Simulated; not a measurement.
# Screened interactions in KCrF3 (cubic perovskite) (Pm-3m), part 2 of 3

Wanted: the parameters of a Hubbard-Kanamori model for KCrF3 (cubic perovskite) (Pm-3m).

Non-magnetic LDA, then constrained RPA, plane waves, PAW.

So far. Step 3 (Constrained RPA: Cr t2g, bands v2 to c1, 4×4×4 mesh …): On the Cr t2g shell, screening brings the on-site interaction from 18.9 eV down to U = 6.63 eV.

The structure was built from a prototype and need not be the compound's stable phase.

## 4. Constrained RPA: Cr d, bands v2 to c3, 4×4×4 mesh, medium accuracy

Level of this step: constrained RPA on LDA, plane waves, PAW.

Input file input.yaml:

```yaml
crystal:
  lattice:
    - [0.0, -3.90088595, 0.0]
    - [0.0, 0.0, 3.90088595]
    - [-3.90088595, 0.0, 0.0]
  atoms:
    - { symbol: K, position: [0.0, 0.0, 0.0] }
    - { symbol: Cr, position: [0.5, 0.5, 0.5] }
    - { symbol: F, position: [0.5, 0.5, 0.0] }
    - { symbol: F, position: [0.5, 0.0, 0.5] }
    - { symbol: F, position: [0.0, 0.5, 0.5] }
kpoints:
  mp_grid: { grid: [8, 8, 8] }
hamiltonian:
  xc: lda
scf:
  occupations: { method: gaussian, width: 0.08 }
  n_extra_bands: 19
  max_iter: 150
  lower_state_search: "off"
output:
  crpa:
    kmesh: [4, 4, 4]
    target_bands: [v2, c3]
    projections: [{ species: Cr, l: d, shell: 3 }]
  local_orbitals:
    kmesh: [8, 8, 8]
    orbitals: [{ species: Cr, l: d, shell: 3 }]
    window: { bands: [v2, c3] }
    seedname: lo
```

Run with:

```bash
$ dft run input.yaml --threads 4 --pin off --max-ram 9216MiB --backend cpu --events-out ev --progress --plain --runs-dir out
```

Numbers of over 12 decimals in the logs are rounded to 6 here.

What it wrote:

```text
[...]
Crystal: 5 atoms, lattice volume = 59.359 Å³
Basis set: ecut = 420 eV, 1189 PW (Γ)
Bands: 41, of which v1, the nominal top of the filled ones, is band 22 counted from 1 (21 counted from 0)
Symmetry: 48 space group operations
[...]
k-points: 35 of 512
[...]
SCF iter   1: F=—  HF=-7203.025612 eV  |F-HF|=—  |Δ(HF+E_count)|=         —  Δρ=2.18e-2  dr2=1.84e-1  ethr=1.77e-3  ⟨swp⟩=5.1  Hψ=6068  notcnv=0  defer=260
[...]
SCF iter   8: F=-7202.966310 eV  HF=-7202.966310 eV  |F-HF|=7.14e-9  |Δ(HF+E_count)|=   6.14e-8  Δρ=6.72e-6  dr2=1.79e-8  ethr=2.27e-10  ⟨swp⟩=8.1  Hψ=6861  notcnv=0
SCF 1 converged in 8 iterations: F = -7202.966310 eV  dr2 = 1.79e-8
[...]
cRPA screening: q 1/64
cRPA screening: q 2/64
cRPA screening: q 8/64 (q-point 3)
cRPA screening: q 11/64 (q-point 6)
cRPA screening: q 23/64 (q-point 7)
cRPA screening: q 35/64 (q-point 11)
cRPA screening: q 38/64 (q-point 22)
cRPA screening: q 46/64 (q-point 23)
cRPA screening: q 58/64 (q-point 27)
cRPA screening: q 64/64 (q-point 43)
SCF converged after 8 iterations
Free energy (F): -7202.966310 eV
[...]
Internal energy: -7202.946561 eV  (E = F + TS)
E sigma→0 (E₀):  -7202.956435 eV
Entropy (-TS):   -0.019749 eV (-3.950 meV/atom)
Fermi energy:    10.835095 eV
[...]
--- Band table (eV; the first three rows and the last of 35) ---
  k-point 0: bands = [... 18 lower, 3.7670, 3.7670, 9.8301, 9.8301, 9.8301, 11.1242, 11.1242, 12.1701, ... 15 higher]
  k-point 1: bands = [... 18 lower, 3.7221, 3.7221, 9.8433, 9.9652, 9.9652, 11.1282, 11.3478, 12.4651, ... 15 higher]
  k-point 2: bands = [... 18 lower, 3.6337, 3.6337, 9.8758, 10.2878, 10.2878, 11.1368, 11.7868, 13.2699, ... 15 higher]
  k-point 34: bands = [... 18 lower, 4.1402, 4.1402, 11.3208, 11.3208, 11.3208, 13.6069, 13.6069, 15.1368, ... 15 higher]
[...]
χ-basis size per q: N_G = 203..228
[...]
Site 1, 3D, 5 of 5 d orbitals (Wannier functions 1, 2, 3, 4, 5; wannier90's mr 1, 2, 3, 4, 5):
      screened: U = 6.9333 eV, U' = 5.8800 eV, J = 0.5292 eV
      screened d-shell averages: U_bar = F0 = 6.0906 eV, J_bar = 0.7399 eV
      screened, to within: U = 1.2e-2 eV, U' = 1.2e-2 eV, J = 7.7e-4 eV
      screened d-shell averages, to within: U_bar = 1.1e-2 eV, J_bar = 1.1e-3 eV
      bare: V = 19.2175 eV, V' = 17.8809 eV, J = 0.6490 eV
      bare d-shell averages: V_bar = F0 = 18.1482 eV, J_bar = 0.9163 eV
[...]
```

Elapsed: 42 s, on 4 threads of Arm Neoverse V2, shared host; peak memory 0.57 GiB.

This step gave:

```yaml
u: 6.933 eV
u_prime_inter_orbital: 5.880 eV
j: 0.5292 eV
bare_v: 19.22 eV
bare_j: 0.6490 eV
stated_bound_on_u: 0.01166 eV
u_over_bare_v: 0.3608
electrons_in_the_window: 4.000
head_of_the_constrained_inverse_dielectric_matrix: 0.3899
least_eigenvalue_of_the_projection_s_overlap: 0.7608
target_functions: 5
bands_in_the_sums: 50
r_m_s_miss_of_the_model_bands: 1.31e-4 eV
width_of_the_target_bands: 3.777 eV
weight_of_the_projected_orbitals_in_the_window: 0.8732
```

On the Cr d shell, screening brings the on-site interaction from 19.2 eV down to U = 6.93 eV.

Kanamori averages over each shell's functions. Crpa shells, by row:

```
site  element  shell  orbitals  U (eV)  U' (eV)  J (eV)  bare V (eV)  bare V' (eV)  bare J (eV)  bound on U (eV)
   2       Cr     3D         5   6.933     5.88  0.5292        19.22         17.88        0.649          0.01166
```

Density-density elements U_iijj, eV. U matrix, by row:

```
   orbital  Cr2 dz2  Cr2 dxz  Cr2 dyz  Cr2 dx2-y2  Cr2 dxy
   Cr2 dz2    7.008    6.081    6.081       5.718     5.68
   Cr2 dxz    6.081    6.884      5.8       5.814      5.8
   Cr2 dyz    6.081      5.8    6.884       5.814      5.8
Cr2 dx2-y2    5.718    5.814    5.814       7.008    6.214
   Cr2 dxy     5.68      5.8      5.8       6.214    6.884
```

Exchange elements U_ijji, eV. J matrix, by row:

```
   orbital  Cr2 dz2  Cr2 dxz  Cr2 dyz  Cr2 dx2-y2  Cr2 dxy
   Cr2 dz2        -    0.425    0.425       0.645     0.64
   Cr2 dxz    0.425        -    0.556       0.568    0.556
   Cr2 dyz    0.425    0.556        -       0.568    0.556
Cr2 dx2-y2    0.645    0.568    0.568           -    0.354
   Cr2 dxy     0.64    0.556    0.556       0.354        -
```

Projected local orbitals of the target window. The electronic bands at the labelled points (eV, zero at the Fermi level; # counts the bands kept):

```
    point     #1     #2     #3    #4    #5
        Γ  -1.00  -1.00  -1.00  0.29  0.29
  halfway  -0.96  -0.55  -0.55  0.30  0.95
        X  -0.91  -0.09  -0.09  0.31  1.45
  halfway  -0.50  -0.09   0.17  0.67  2.06
        M  -0.09  -0.09   0.46  0.79  2.77
  halfway  -0.52  -0.52  -0.21  0.61  1.50
        Γ  -1.00  -1.00  -1.00  0.29  0.29
  halfway  -0.21  -0.19  -0.19  1.50  1.50
        R   0.49   0.49   0.49  2.77  2.77
  halfway  -0.18   0.15   0.19  1.49  2.21
        X  -0.91  -0.09  -0.09  0.31  1.45
jump to R   0.49   0.49   0.49  2.77  2.77
  halfway   0.17   0.17   0.47  1.79  2.77
        M  -0.09  -0.09   0.46  0.79  2.77
```

The same for Kohn-Sham, solved directly:

```
point     #1     #2     #3    #4    #5
    Γ  -1.00  -1.00  -1.00  0.29  0.29
    X  -0.91  -0.09  -0.09  0.31  1.45
    M  -0.09  -0.09   0.46  0.79  2.77
    Γ  -1.00  -1.00  -1.00  0.29  0.29
    R   0.49   0.49   0.49  2.77  2.77
    X  -0.91  -0.09  -0.09  0.31  1.45
    R   0.49   0.49   0.49  2.77  2.77
    M  -0.09  -0.09   0.46  0.79  2.77
```

The first set of electronic bands as a text plot (rows in eV):

```
    2.7 |             ***                    *****        *******
    2.5 |            *   *                  *    **
    2.4 |                                          *       *
    2.2 |           *     *                *      * *
    2.1 |                                            *      *
    1.9 |          *       **            **        *
    1.7 |                                             *      *
    1.6 |         *                                    *
    1.4 |      ***           *          *           *   **
    1.3 |     *                                               *
    1.1 |    *                *        *             *
    1.0 |   *                                                  *
    0.8 |            ******    *     **               *         *
    0.6 |  *       **      ***
    0.5 | *       *    **     ***   *        *****     *  *******
    0.3 |*********  ***  *      ****        *    ***    ** **
    0.2 |                 *                *      ****       *
    0.0 |         **       **            **        * ***      **
   -0.1 |      ***********   *          *           *   **      *
   -0.3 |     *     **    *
   -0.5 |    *             ****        *             *
   -0.6 |   *      *          **     **               *
   -0.8 |  *      *            **   *                  *
   -0.9 |*********              ****                    **
         Γ      X      M          Γ            R        X|R     M
```

Onsite levels, by row:

```
   orbital  level less Fermi level (eV)
   Cr2 dz2                        1.431
   Cr2 dxz                      -0.1786
   Cr2 dyz                      -0.1786
Cr2 dx2-y2                        1.431
   Cr2 dxy                      -0.1786
```

Largest distinct elements between sites. Hoppings, by row:

```
      from          to     cell  distance (Å)   t (eV)
   Cr2 dz2     Cr2 dz2   0 -1 0         3.901  -0.4025
Cr2 dx2-y2  Cr2 dx2-y2   0 0 -1         3.901  -0.3038
   Cr2 dyz     Cr2 dyz   -1 0 0         3.901  -0.1759
   Cr2 dz2  Cr2 dx2-y2    1 0 0         3.901   -0.171
   Cr2 dz2     Cr2 dz2   -1 0 0         3.901  -0.1063
Cr2 dx2-y2  Cr2 dx2-y2   1 0 -1         5.517   0.0392
   Cr2 dz2     Cr2 dz2    0 1 1         5.517   0.0255
   Cr2 dz2  Cr2 dx2-y2   0 -1 1         5.517  -0.0236
   Cr2 dz2     Cr2 dz2    0 2 0         7.802  -0.0189
   Cr2 dxz     Cr2 dxz  0 -1 -1         5.517  -0.0186
   Cr2 dxy     Cr2 dz2  -1 0 -1         5.517  -0.0175
   Cr2 dz2     Cr2 dz2   1 0 -1         5.517  -0.0154
```

## 5. Constrained RPA: Cr t2g + anion p, bands v11 to c1, 4×4×4 mesh, medium accuracy

input.yaml, the sections that differ from step 4:

```yaml
output:
  crpa:
    kmesh: [4, 4, 4]
    target_bands: [v11, c1]
    projections:
      - { species: Cr, l: d, shell: 3, orbitals: [dxz, dyz, dxy] }
      - { species: F, l: p, shell: 2 }
  local_orbitals:
    kmesh: [8, 8, 8]
    orbitals:
      - { species: Cr, l: d, shell: 3, orbitals: [dxz, dyz, dxy] }
      - { species: F, l: p, shell: 2 }
    window: { bands: [v11, c1] }
    seedname: lo
# crystal, kpoints, hamiltonian, scf: as in step 4
```

What it wrote:

```text
[...]
Crystal: 5 atoms, lattice volume = 59.359 Å³
Basis set: ecut = 420 eV, 1189 PW (Γ)
Bands: 41, of which v1, the nominal top of the filled ones, is band 22 counted from 1 (21 counted from 0)
Symmetry: 48 space group operations
[...]
k-points: 35 of 512
[...]
SCF iter   1: F=—  HF=-7203.025612 eV  |F-HF|=—  |Δ(HF+E_count)|=         —  Δρ=2.18e-2  dr2=1.84e-1  ethr=1.77e-3  ⟨swp⟩=5.1  Hψ=6068  notcnv=0  defer=260
[...]
SCF iter   8: F=-7202.966310 eV  HF=-7202.966310 eV  |F-HF|=7.14e-9  |Δ(HF+E_count)|=   6.14e-8  Δρ=6.72e-6  dr2=1.79e-8  ethr=2.27e-10  ⟨swp⟩=8.1  Hψ=6861  notcnv=0
SCF 1 converged in 8 iterations: F = -7202.966310 eV  dr2 = 1.79e-8
[...]
cRPA screening: q 1/64
cRPA screening: q 2/64
cRPA screening: q 8/64 (q-point 3)
cRPA screening: q 11/64 (q-point 6)
cRPA screening: q 17/64 (q-point 7)
cRPA screening: q 29/64 (q-point 8)
cRPA screening: q 35/64 (q-point 11)
cRPA screening: q 38/64 (q-point 22)
cRPA screening: q 40/64 (q-point 23)
cRPA screening: q 46/64 (q-point 24)
cRPA screening: q 52/64 (q-point 27)
cRPA screening: q 58/64 (q-point 28)
cRPA screening: q 64/64 (q-point 43)
SCF converged after 8 iterations
Free energy (F): -7202.966310 eV
[...]
Internal energy: -7202.946561 eV  (E = F + TS)
E sigma→0 (E₀):  -7202.956435 eV
Entropy (-TS):   -0.019749 eV (-3.950 meV/atom)
Fermi energy:    10.835095 eV
[...]
--- Band table (eV; the first three rows and the last of 35) ---
  k-point 0: bands = [... 18 lower, 3.7670, 3.7670, 9.8301, 9.8301, 9.8301, 11.1242, 11.1242, 12.1701, ... 15 higher]
  k-point 1: bands = [... 18 lower, 3.7221, 3.7221, 9.8433, 9.9652, 9.9652, 11.1282, 11.3478, 12.4651, ... 15 higher]
  k-point 2: bands = [... 18 lower, 3.6337, 3.6337, 9.8758, 10.2878, 10.2878, 11.1368, 11.7868, 13.2699, ... 15 higher]
  k-point 34: bands = [... 18 lower, 4.1402, 4.1402, 11.3208, 11.3208, 11.3208, 13.6069, 13.6069, 15.1368, ... 15 higher]
[...]
χ-basis size per q: N_G = 203..228
[...]
Each shell's averages of U are screened by what lies outside the whole window alone: parameters of one model of all the shells.
    Site 1, 3D, 3 of 5 d orbitals (Wannier functions 1, 2, 3; wannier90's mr 2, 3, 5):
      screened: U = 7.1768 eV, U' = 6.0229 eV, J = 0.5406 eV
      screened, to within: U = 5.9e-3 eV, U' = 5.9e-3 eV, J = 7.3e-4 eV
      bare: V = 19.7479 eV, V' = 18.2833 eV, J = 0.7368 eV
    Site 2, 2P, 3 of 3 p orbitals (Wannier functions 4, 5, 6; wannier90's mr 1, 2, 3):
      screened: U = 9.1383 eV, U' = 7.3944 eV, J = 0.8325 eV
      screened, to within: U = 8.2e-3 eV, U' = 8.2e-3 eV, J = 1.1e-3 eV
      bare: V = 22.2605 eV, V' = 20.0747 eV, J = 1.0496 eV
    Site 3, 2P, 3 of 3 p orbitals (Wannier functions 7, 8, 9; wannier90's mr 1, 2, 3):
      screened: U = 9.1383 eV, U' = 7.3944 eV, J = 0.8325 eV
      screened, to within: U = 8.2e-3 eV, U' = 8.2e-3 eV, J = 1.1e-3 eV
      bare: V = 22.2605 eV, V' = 20.0747 eV, J = 1.0496 eV
    Site 4, 2P, 3 of 3 p orbitals (Wannier functions 10, 11, 12; wannier90's mr 1, 2, 3):
      screened: U = 9.1383 eV, U' = 7.3944 eV, J = 0.8325 eV
      screened, to within: U = 8.2e-3 eV, U' = 8.2e-3 eV, J = 1.1e-3 eV
      bare: V = 22.2605 eV, V' = 20.0747 eV, J = 1.0496 eV
[...]
```

Wall time 2.5 min (4 threads); peak memory 0.66 GiB; 9.4 min of CPU time.

This step gave:

```
U                                                 : 7.177 eV
U prime (inter-orbital)                           : 6.023 eV
J                                                 : 0.5406 eV
bare V                                            : 19.75 eV
bare J                                            : 0.7368 eV
stated bound on U                                 : 0.005883 eV
U over bare V                                     : 0.3634
electrons in the window                           : 22.00
head of the constrained inverse dielectric matrix : 0.3658
least eigenvalue of the projection's overlap      : 0.7654
target functions                                  : 12
bands in the sums                                 : 46
r.m.s. miss of the model bands                    : 1.34e-4 eV
width of the target bands                         : 11.07 eV
weight of the projected orbitals in the window    : 0.9729
```

On the Cr t2g shell, screening brings the on-site interaction from 19.7 eV down to U = 7.18 eV.

Kanamori averages over each shell's functions. Crpa shells, by row:

```
site  element  shell  orbitals  U (eV)  U' (eV)  J (eV)  bare V (eV)  bare V' (eV)  bare J (eV)  bound on U (eV)
   2       Cr     3D         3   7.177    6.023  0.5406        19.75         18.28       0.7368         0.005883
   3        F     2P         3   9.138    7.394  0.8325        22.26         20.07         1.05         0.008124
   4        F     2P         3   9.138    7.394  0.8325        22.26         20.07         1.05         0.008124
   5        F     2P         3   9.138    7.394  0.8325        22.26         20.07         1.05         0.008124
```

Density-density elements U_iijj, eV. U matrix, by row:

```
orbital  Cr2 dxz  Cr2 dyz  Cr2 dxy  F3 pz  F3 px  F3 py  F4 pz  F4 px  F4 py  F5 pz  F5 px  F5 py
Cr2 dxz    7.177    6.023    6.023  2.905  3.206  2.862  3.206  2.905  2.862  2.651  2.651    2.9
Cr2 dyz    6.023    7.177    6.023  2.651    2.9  2.651  3.206  2.862  2.905  2.905  2.862  3.206
Cr2 dxy    6.023    6.023    7.177  2.862  3.206  2.905    2.9  2.651  2.651  2.862  2.905  3.206
  F3 pz    2.905    2.651    2.862  9.417  7.273  7.636  2.035  2.057  1.979  1.924  1.979  1.976
  F3 px    3.206      2.9    3.206  7.273   8.58  7.273  2.055  2.035  1.976  1.976  2.035  2.055
  F3 py    2.862    2.651    2.905  7.636  7.273  9.417  1.976  1.979  1.924  1.979  2.057  2.035
  F4 pz    3.206    3.206      2.9  2.035  2.055  1.976   8.58  7.273  7.273  2.035  1.976  2.055
  F4 px    2.905    2.862    2.651  2.057  2.035  1.979  7.273  9.417  7.636  1.979  1.924  1.976
  F4 py    2.862    2.905    2.651  1.979  1.976  1.924  7.273  7.636  9.417  2.057  1.979  2.035
  F5 pz    2.651    2.905    2.862  1.924  1.976  1.979  2.035  1.979  2.057  9.417  7.636  7.273
  F5 px    2.651    2.862    2.905  1.979  2.035  2.057  1.976  1.924  1.979  7.636  9.417  7.273
  F5 py      2.9    3.206    3.206  1.976  2.055  2.035  2.055  1.976  2.035  7.273  7.273   8.58
```

Exchange elements U_ijji, eV. J matrix, by row:

```
orbital  Cr2 dxz  Cr2 dyz  Cr2 dxy  F3 pz  F3 px  F3 py  F4 pz  F4 px  F4 py  F5 pz  F5 px  F5 py
Cr2 dxz        -    0.541    0.541  0.036  0.058  0.006  0.058  0.036  0.006  0.005  0.005   0.03
Cr2 dyz    0.541        -    0.541  0.005   0.03  0.005  0.058  0.006  0.036  0.036  0.006  0.058
Cr2 dxy    0.541    0.541        -  0.006  0.058  0.036   0.03  0.005  0.005  0.006  0.036  0.058
  F3 pz    0.036    0.005    0.006      -  0.804  0.889  0.003  0.005  0.001  0.001  0.001  0.001
  F3 px    0.058     0.03    0.058  0.804      -  0.804  0.004  0.003  0.001  0.001  0.003  0.004
  F3 py    0.006    0.005    0.036  0.889  0.804      -  0.001  0.001  0.001  0.001  0.005  0.003
  F4 pz    0.058    0.058     0.03  0.003  0.004  0.001      -  0.804  0.804  0.003  0.001  0.004
  F4 px    0.036    0.006    0.005  0.005  0.003  0.001  0.804      -  0.889  0.001  0.001  0.001
  F4 py    0.006    0.036    0.005  0.001  0.001  0.001  0.804  0.889      -  0.005  0.001  0.003
  F5 pz    0.005    0.036    0.006  0.001  0.001  0.001  0.003  0.001  0.005      -  0.889  0.804
  F5 px    0.005    0.006    0.036  0.001  0.003  0.005  0.001  0.001  0.001  0.889      -  0.804
  F5 py     0.03    0.058    0.058  0.001  0.004  0.003  0.004  0.001  0.003  0.804  0.804      -
```

Projected local orbitals of the target window. The electronic bands at the labelled points (eV, zero at the Fermi level; # counts the bands kept):

```
    point     #8     #9    #10    #11    #12
        Γ  -7.07  -7.07  -1.00  -1.00  -1.00
  halfway  -7.20  -7.20  -0.96  -0.55  -0.55
        X  -7.30  -7.30  -0.91  -0.09  -0.09
  halfway  -7.55  -7.01  -0.50  -0.09   0.17
        M  -7.61  -6.72  -0.09  -0.09   0.46
  halfway  -7.44  -7.10  -0.52  -0.52  -0.21
        Γ  -7.07  -7.07  -1.00  -1.00  -1.00
  halfway  -7.19  -7.06  -0.21  -0.19  -0.19
        R  -6.69  -6.69   0.49   0.49   0.49
  halfway  -7.11  -6.96  -0.18   0.15   0.19
        X  -7.30  -7.30  -0.91  -0.09  -0.09
jump to R  -6.69  -6.69   0.49   0.49   0.49
  halfway  -7.04  -6.71   0.17   0.17   0.47
        M  -7.61  -6.72  -0.09  -0.09   0.46
```

The same for Kohn-Sham, solved directly:

```
point     #8     #9    #10    #11    #12
    Γ  -7.07  -7.07  -1.00  -1.00  -1.00
    X  -7.30  -7.30  -0.91  -0.09  -0.09
    M  -7.61  -6.72  -0.09  -0.09   0.46
    Γ  -7.07  -7.07  -1.00  -1.00  -1.00
    R  -6.69  -6.69   0.49   0.49   0.49
    X  -7.30  -7.30  -0.91  -0.09  -0.09
    R  -6.69  -6.69   0.49   0.49   0.49
    M  -7.61  -6.72  -0.09  -0.09   0.46
```

The first set of electronic bands as a text plot (rows in eV, shown from -8.0 to 0.5 only):

```
    0.3 |           *******                **********     *******
    0.0 |      *********** ***          ***        *******    ***
   -0.4 |   ***     **    *****        *             *
   -0.8 | **   *****          ***   ***               ****
   -1.1 |******                  ***
   -1.5 |
   -1.8 |
   -2.2 |
   -2.5 |
   -2.9 |
   -3.2 |
   -3.6 |
   -3.9 |
   -4.3 |
   -4.6 |
   -5.0 |
   -5.3 |
   -5.7 |
   -6.1 |
   -6.4 |
   -6.8 |           *******                *********      *******
   -7.1 |******   **       *****************       ****      *
   -7.5 |****************************                 ****    ***
   -7.8 |   ***********  *******     **               * **
         Γ      X      M          Γ            R        X|R     M
```

(Continued in part 3 of 3.)

[Paths, hosts, dates, memory and timing lines, banners, echoed tables and standing remarks are left out of the program output.]

[Logs are printed without paths, hosts, clocks, repeated set-up lines and the standing remarks that a program may print on its own settings, such as how far it seeks lower states.]

[Runs of the session that timed out or met a known fault of the program may be left out.]

[Hosts, paths, dates, database ids (printed as entryN), source tags and the programs' standing remarks are cut or masked in the printed files.]
